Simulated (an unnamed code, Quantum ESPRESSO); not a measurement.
# Ir chain with one Na atom in line: ballistic transmission, part 2 of 4

How well does the junction conduct in the ballistic limit? It is: Ir chain with one Na atom in line.

Quantum ESPRESSO 7.5; plane-wave DFT, LDA, GBRV ultrasoft pseudopotentials; cross-check by the unnamed code with PAW datasets.

So far. Step 2 (SCF with pw.x): The run needed 34 iterations to bring the estimated error under 1e-07 Ry; the largest force on any atom, held or free, is 2.93 eV/Å.

### Step 3. The open system

Level of this step: transmission by pwcond, lead and junction from one cell; plane-wave DFT, LDA, GBRV ultrasoft pseudopotentials (Quantum ESPRESSO).

prefixt takes both regions from one run: the lead from 0 to bdl, the scattering region from bdl to bds (units of alat). ikind = 1 puts the same lead on both sides. The program's T_tot counts both spins in a run without spin; the tables below give T per spin.

The input, cond.in:

```
&inputcond
  outdir = './out'
  prefixt = 'scf'
  tran_file = 'cond.dat'
  bdl = 0.6133333333
  bds = 4.7028533333
  ikind = 1
  ewind = 4.0
  epsproj = 1e-05
  nz1 = 7
  energy0 = 2.0
  denergy = -0.1
/
1
  0.00000000 0.00000000 1.00000000
41
```

On the command line:

```
OMP_NUM_THREADS=1 mpirun -n 4 pwcond.x -in cond.in > cond.out
```

Log:

```text
[banner, memory and clock lines left out]
Program PWCOND v.7.5 starts

          URL

     ./out/scf.save/

     IMPORTANT: XC functional enforced from input :
     Exchange-correlation= PZ
                           (   1   1   0   0   0   0   0)
     Any further DFT definition will be discarded
     Please, verify this is what you really want

     negative rho (up, down):  4.430E+00 0.000E+00
     Reading collected, re-writing distributed wavefunctions

===== INPUT FILE containing all the regions =====

     GEOMETRY:

     lattice parameter (alat)  =      14.1729  a.u.
     the volume                =   13388.8053 (a.u.)^3
     the cross section         =     200.8724 (a.u.)^2
     l of the unit cell        =       4.7029 (alat)
     number of atoms/cell      =           15
     number of atomic types    =            2

     crystal axes: (cart. coord. in units of alat)
               a(1) = (  1.0000  0.0000  0.0000 )
               a(2) = (  0.0000  1.0000  0.0000 )
               a(3) = (  0.0000  0.0000  4.7029 )

   Cartesian axes

     site n.     atom                  positions (alat units)
          1        Ir     tau(  1)=(  0.5000  0.5000  4.7029  )
          2        Ir     tau(  2)=(  0.5000  0.5000  0.3067  )
          3        Ir     tau(  3)=(  0.5000  0.5000  0.6133  )
          4        Ir     tau(  4)=(  0.5000  0.5000  0.9200  )
          5        Ir     tau(  5)=(  0.5000  0.5000  1.2267  )
          6        Ir     tau(  6)=(  0.5000  0.5000  1.5333  )
          7        Ir     tau(  7)=(  0.5000  0.5000  1.8400  )
          8        Na     tau(  8)=(  0.5000  0.5000  2.1981  )
          9        Ir     tau(  9)=(  0.5000  0.5000  2.5562  )
         10        Ir     tau( 10)=(  0.5000  0.5000  2.8629  )
         11        Ir     tau( 11)=(  0.5000  0.5000  3.1695  )
         12        Ir     tau( 12)=(  0.5000  0.5000  3.4762  )
         13        Ir     tau( 13)=(  0.5000  0.5000  3.7829  )
         14        Ir     tau( 14)=(  0.5000  0.5000  4.0895  )
         15        Ir     tau( 15)=(  0.5000  0.5000  4.3962  )

     nr1s                      =           54
     nr2s                      =           54
     nr3s                      =          250
     nr1sx                     =           54
     nr2sx                     =           54
     nr3sx                     =          250
     nr1                       =           60
     nr2                       =           60
     nr3                       =          288
     nr1x                      =           60
     nr2x                      =           60
     nr3x                      =          288

 _______________________________
  Radii of nonlocal spheres:

     type       ibeta     ang. mom.          radius (alat units)
       Ir         1         0                    0.1805
       Ir         2         0                    0.1805
       Ir         3         1                    0.1805
       Ir         4         1                    0.1805
       Ir         5         1                    0.1805
       Ir         6         2                    0.1805
       Ir         7         2                    0.1805
       Na         1         0                    0.1424
       Na         2         0                    0.1424
       Na         3         1                    0.1424
       Na         4         1                    0.1424
       Na         5         2                    0.1424
----- General information -----

--- T calc. with identical leads (ikind=1) ---

     nrx                       =           54
     nry                       =           54
     nz1                       =            7

     energy0               =         2.0E+00
     denergy               =        -1.0E-01
     nenergy               =         41
     ecut2d                =         3.4E+01
     ewind                 =         4.0E+00
     epsproj               =         1.0E-05

     number of k_|| points=    1
                       cryst. coord.
        k(    1) = (   0.0000000   0.0000000), wk =   1.0000000
----- Information about left/right lead -----

     nocros                   =           21
     noins                    =           21
     norb                     =           63
     norbf                    =          286
     nrz                      =           33

      iorb      type   ibeta   ang. mom.   m       position (alat)
        1        1       1        0        1   taunew(   1)=(  0.5000  0.5000  0.0000)
        2        1       2        0        1   taunew(   2)=(  0.5000  0.5000  0.0000)
        3        1       3        1        1   taunew(   3)=(  0.5000  0.5000  0.0000)
        4        1       3        1        2   taunew(   4)=(  0.5000  0.5000  0.0000)
        5        1       3        1        3   taunew(   5)=(  0.5000  0.5000  0.0000)
        6        1       4        1        1   taunew(   6)=(  0.5000  0.5000  0.0000)
        7        1       4        1        2   taunew(   7)=(  0.5000  0.5000  0.0000)
        8        1       4        1        3   taunew(   8)=(  0.5000  0.5000  0.0000)
        9        1       5        1        1   taunew(   9)=(  0.5000  0.5000  0.0000)
       10        1       5        1        2   taunew(  10)=(  0.5000  0.5000  0.0000)
       11        1       5        1        3   taunew(  11)=(  0.5000  0.5000  0.0000)
       12        1       6        2        1   taunew(  12)=(  0.5000  0.5000  0.0000)
       13        1       6        2        2   taunew(  13)=(  0.5000  0.5000  0.0000)
       14        1       6        2        3   taunew(  14)=(  0.5000  0.5000  0.0000)
       15        1       6        2        4   taunew(  15)=(  0.5000  0.5000  0.0000)
       16        1       6        2        5   taunew(  16)=(  0.5000  0.5000  0.0000)
       17        1       7        2        1   taunew(  17)=(  0.5000  0.5000  0.0000)
       18        1       7        2        2   taunew(  18)=(  0.5000  0.5000  0.0000)
       19        1       7        2        3   taunew(  19)=(  0.5000  0.5000  0.0000)
       20        1       7        2        4   taunew(  20)=(  0.5000  0.5000  0.0000)
       21        1       7        2        5   taunew(  21)=(  0.5000  0.5000  0.0000)
       22        1       1        0        1   taunew(  22)=(  0.5000  0.5000  0.3067)
       23        1       2        0        1   taunew(  23)=(  0.5000  0.5000  0.3067)
       24        1       3        1        1   taunew(  24)=(  0.5000  0.5000  0.3067)
       25        1       3        1        2   taunew(  25)=(  0.5000  0.5000  0.3067)
       26        1       3        1        3   taunew(  26)=(  0.5000  0.5000  0.3067)
       27        1       4        1        1   taunew(  27)=(  0.5000  0.5000  0.3067)
[...]
0.2871419  -0.0000321   1.9000000

 to transmit
 Band j to band i transmissions and reflections:
    j         i     |T_ij|^2    |R_ij|^2

    1 -->     1     0.00266     0.81191
    1 -->     2     0.00000     0.18543
    1 -->     3     0.00000     0.00000
   Total T_j, R_j =    0.00266  0.99734

    2 -->     1     0.00000     0.18543
    2 -->     2     0.00266     0.81191
    2 -->     3     0.00000     0.00000
   Total T_j, R_j =    0.00266  0.99734

    3 -->     1     0.00000     0.00000
    3 -->     2     0.00000     0.00000
    3 -->     3     0.64720     0.35280
   Total T_j, R_j =    0.64720  0.35280

E-Ef(ev), T(x2 spins) =    1.9000000   1.3050409
---  E-Ef =    1.8000000  k =    0.0000000   0.0000000
---  ie =          3  ik =          1
 Nchannels of the left tip =            3
 Right moving states:
   k1(2pi/a)   k2(2pi/a)   E-Ef (eV)
  -0.0618718   0.0000070   1.8000000
  -0.0618718   0.0000070   1.8000000
  -0.2927308  -0.0000329   1.8000000
 Left moving states:
   k1(2pi/a)   k2(2pi/a)   E-Ef (eV)
   0.0618719   0.0000070   1.8000000
   0.0618719   0.0000070   1.8000000
   0.2927309  -0.0000329   1.8000000

 to transmit
 Band j to band i transmissions and reflections:
    j         i     |T_ij|^2    |R_ij|^2

    1 -->     1     0.00358     0.97003
    1 -->     2     0.00000     0.02640
    1 -->     3     0.00000     0.00000
   Total T_j, R_j =    0.00358  0.99642

    2 -->     1     0.00000     0.02640
    2 -->     2     0.00358     0.97003
    2 -->     3     0.00000     0.00000
   Total T_j, R_j =    0.00358  0.99642

    3 -->     1     0.00000     0.00000
    3 -->     2     0.00000     0.00000
    3 -->     3     0.61883     0.38118
   Total T_j, R_j =    0.61883  0.38118

E-Ef(ev), T(x2 spins) =    1.8000000   1.2519584
[... further energies and points left out ...]
---  E-Ef =   -1.8000000  k =    0.0000000   0.0000000
---  ie =         39  ik =          1
 Nchannels of the left tip =            4
 Right moving states:
   k1(2pi/a)   k2(2pi/a)   E-Ef (eV)
   0.1930253  -0.0000491  -1.8000000
  -0.4658475  -0.0000132  -1.8000000
  -0.4687451   0.0000061  -1.8000000
  -0.4687451   0.0000061  -1.8000000
 Left moving states:
   k1(2pi/a)   k2(2pi/a)   E-Ef (eV)
  -0.1930254  -0.0000497  -1.8000000
   0.4658477  -0.0000132  -1.8000000
   0.4687441   0.0000061  -1.8000000
   0.4687441   0.0000061  -1.8000000

 to transmit
 Band j to band i transmissions and reflections:
    j         i     |T_ij|^2    |R_ij|^2

    1 -->     1     0.01066     0.76871
    1 -->     2     0.01628     0.20435
    1 -->     3     0.00000     0.00000
    1 -->     4     0.00000     0.00000
   Total T_j, R_j =    0.02694  0.97306

    2 -->     1     0.01522     0.20435
    2 -->     2     0.02690     0.75353
    2 -->     3     0.00000     0.00000
    2 -->     4     0.00000     0.00000
   Total T_j, R_j =    0.04212  0.95788

    3 -->     1     0.00000     0.00000
    3 -->     2     0.00000     0.00000
    3 -->     3     0.00006     0.98838
    3 -->     4     0.00000     0.01157
   Total T_j, R_j =    0.00006  0.99994

    4 -->     1     0.00000     0.00000
    4 -->     2     0.00000     0.00000
    4 -->     3     0.00000     0.01157
    4 -->     4     0.00006     0.98838
   Total T_j, R_j =    0.00006  0.99994

E-Ef(ev), T(x2 spins) =   -1.8000000   0.1383383
---  E-Ef =   -1.9000000  k =    0.0000000   0.0000000
---  ie =         40  ik =          1
 Nchannels of the left tip =            4
 Right moving states:
   k1(2pi/a)   k2(2pi/a)   E-Ef (eV)
   0.1370911  -0.0000483  -1.9000000
  -0.4720472  -0.0000141  -1.9000000
  -0.4807448   0.0000061  -1.9000000
  -0.4807448   0.0000061  -1.9000000
 Left moving states:
   k1(2pi/a)   k2(2pi/a)   E-Ef (eV)
  -0.1370912  -0.0000491  -1.9000000
   0.4720475  -0.0000141  -1.9000000
   0.4807448   0.0000061  -1.9000000
   0.4807448   0.0000061  -1.9000000

 to transmit
 Band j to band i transmissions and reflections:
    j         i     |T_ij|^2    |R_ij|^2

    1 -->     1     0.01115     0.78880
    1 -->     2     0.01711     0.18294
    1 -->     3     0.00000     0.00000
    1 -->     4     0.00000     0.00000
   Total T_j, R_j =    0.02826  0.97174

    2 -->     1     0.01778     0.18294
    2 -->     2     0.03092     0.76836
    2 -->     3     0.00000     0.00000
    2 -->     4     0.00000     0.00000
   Total T_j, R_j =    0.04870  0.95130

    3 -->     1     0.00000     0.00000
    3 -->     2     0.00000     0.00000
    3 -->     3     0.00005     0.88152
    3 -->     4     0.00000     0.11843
   Total T_j, R_j =    0.00005  0.99995

    4 -->     1     0.00000     0.00000
    4 -->     2     0.00000     0.00000
    4 -->     3     0.00000     0.11843
    4 -->     4     0.00005     0.88152
   Total T_j, R_j =    0.00005  0.99995

E-Ef(ev), T(x2 spins) =   -1.9000000   0.1541000
---  E-Ef =   -2.0000000  k =    0.0000000   0.0000000
---  ie =         41  ik =          1
 Nchannels of the left tip =            4
 Right moving states:
   k1(2pi/a)   k2(2pi/a)   E-Ef (eV)
   0.0212023  -0.0000453  -2.0000000
  -0.4782210  -0.0000149  -2.0000000
  -0.4936670   0.0000061  -2.0000000
  -0.4936670   0.0000061  -2.0000000
 Left moving states:
   k1(2pi/a)   k2(2pi/a)   E-Ef (eV)
  -0.0212024  -0.0000507  -2.0000000
   0.4782212  -0.0000149  -2.0000000
   0.4936671   0.0000061  -2.0000000
   0.4936671   0.0000061  -2.0000000

 to transmit
 Band j to band i transmissions and reflections:
    j         i     |T_ij|^2    |R_ij|^2

    1 -->     1     0.00044     0.96507
    1 -->     2     0.00435     0.03013
    1 -->     3     0.00000     0.00000
    1 -->     4     0.00000     0.00000
   Total T_j, R_j =    0.00480  0.99520

    2 -->     1     0.00430     0.03013
    2 -->     2     0.04691     0.91866
    2 -->     3     0.00000     0.00000
    2 -->     4     0.00000     0.00000
   Total T_j, R_j =    0.05121  0.94879

    3 -->     1     0.00000     0.00000
    3 -->     2     0.00000     0.00000
    3 -->     3     0.00004     0.07750
    3 -->     4     0.00000     0.92246
   Total T_j, R_j =    0.00004  0.99996

    4 -->     1     0.00000     0.00000
    4 -->     2     0.00000     0.00000
    4 -->     3     0.00000     0.92246
    4 -->     4     0.00004     0.07750
   Total T_j, R_j =    0.00004  0.99996

E-Ef(ev), T(x2 spins) =   -2.0000000   0.1121525
   T_tot     2.00000      0.13528E+01
   T_tot     1.90000      0.13050E+01
   T_tot     1.80000      0.12520E+01
   T_tot     1.70000      0.11976E+01
   T_tot     1.60000      0.11433E+01
   T_tot     1.50000      0.10897E+01
   T_tot     1.40000      0.10368E+01
   T_tot     1.30000      0.98442E+00
   T_tot     1.20000      0.93206E+00
   T_tot     1.10000      0.87877E+00
   T_tot     1.00000      0.82127E+00
   T_tot     0.90000      0.74762E+00
   T_tot     0.80000      0.74482E+00
   T_tot     0.70000      0.72537E+00
   T_tot     0.60000      0.70828E+00
   T_tot     0.50000      0.69005E+00
   T_tot     0.40000      0.67456E+00
   T_tot     0.30000      0.66606E+00
   T_tot     0.20000      0.66308E+00
   T_tot     0.10000      0.65493E+00
   T_tot    -0.00000      0.63587E+00
   T_tot    -0.10000      0.60388E+00
   T_tot    -0.20000      0.56830E+00
   T_tot    -0.30000      0.53953E+00
   T_tot    -0.40000      0.51369E+00
   T_tot    -0.50000      0.47253E+00
   T_tot    -0.60000      0.39417E+00
   T_tot    -0.70000      0.41959E+00
   T_tot    -0.80000      0.32893E+00
   T_tot    -0.90000      0.29254E+00
   T_tot    -1.00000      0.27006E+00
   T_tot    -1.10000      0.28049E+00
   T_tot    -1.20000      0.27785E+00
   T_tot    -1.30000      0.25621E+00
   T_tot    -1.40000      0.21399E+00
   T_tot    -1.50000      0.17155E+00
   T_tot    -1.60000      0.14452E+00
   T_tot    -1.70000      0.13569E+00
   T_tot    -1.80000      0.13834E+00
   T_tot    -1.90000      0.15410E+00
   T_tot    -2.00000      0.11215E+00

Note: The following floating-point exceptions are signalling: IEEE_UNDERFLOW_FLAG
Note: The following floating-point exceptions are signalling: IEEE_UNDERFLOW_FLAG
Note: The following floating-point exceptions are signalling: IEEE_UNDERFLOW_FLAG
Note: The following floating-point exceptions are signalling: IEEE_UNDERFLOW_FLAG
```

Read from the output:

| Item | Value |
| --- | --- |
| lead channels at the Fermi level, one spin | 6 |
| transmission at the Fermi level, one spin | 0.3179 |
| conductance | 0.3179 G₀ |

Per spin. The open channels by energy, zero at the Fermi level:

energy (eV), open channels and a bar from the least value:
```
    -2.00       4.00 ##########
    -1.80       4.00 ##########
    -1.60       4.00 ##########
    -1.40       6.00 ##############################
    -1.20       6.00 ##############################
    -1.00       6.00 ##############################
    -0.90       6.00 ##############################
    -0.70       6.00 ##############################
    -0.50       6.00 ##############################
    -0.30       6.00 ##############################
    -0.10       6.00 ##############################
     0.00       6.00 ##############################
     0.10       4.00 ##########
     0.30       4.00 ##########
     0.50       4.00 ##########
     0.70       4.00 ##########
     0.90       4.00 ##########
     1.00       3.00 
     1.20       3.00 
     1.40       3.00 
     1.60       3.00 
     1.80       3.00 
     2.00       3.00
```

Per spin. The transmission by energy, zero at the Fermi level:

| energy (eV) | transmission |
| --- | --- |
| -2.00 | 0.0561 |
| -1.90 | 0.0770 |
| -1.70 | 0.0678 |
| -1.60 | 0.0723 |
| -1.40 | 0.107 |
| -1.30 | 0.128 |
| -1.20 | 0.139 |
| -1.00 | 0.135 |
| -0.90 | 0.146 |
| -0.80 | 0.164 |
| -0.60 | 0.197 |
| -0.50 | 0.236 |
| -0.30 | 0.270 |
| -0.20 | 0.284 |
| -0.10 | 0.302 |
| 0.00 | 0.318 |
| 0.10 | 0.327 |
| 0.20 | 0.332 |
| 0.30 | 0.333 |
| 0.50 | 0.345 |
| 0.60 | 0.354 |
| 0.80 | 0.372 |
| 0.90 | 0.374 |
| 1.00 | 0.411 |
| 1.20 | 0.466 |
| 1.30 | 0.492 |
| 1.40 | 0.518 |
| 1.60 | 0.572 |
| 1.70 | 0.599 |
| 1.90 | 0.653 |
| 2.00 | 0.676 |

The run is unpolarised; a magnetic state was not tried, may lie lower and would change T.

At no point does T exceed the number of channels.

(Continued in part 3 of 4.)

[Logs are printed without paths, hosts, clocks, repeated set-up lines and the standing remarks that a program may print on its own settings, such as how far it seeks lower states.]

[Hosts, paths, dates, database ids (printed as entryN), source tags and the programs' standing remarks are cut or masked in the printed files.]

[Maps of the electrostatic potential energy from the unnamed code leave out the sawtooth potential of an applied field or a dipole correction, so their vacuum need not be flat; planar profiles and work functions include it.]
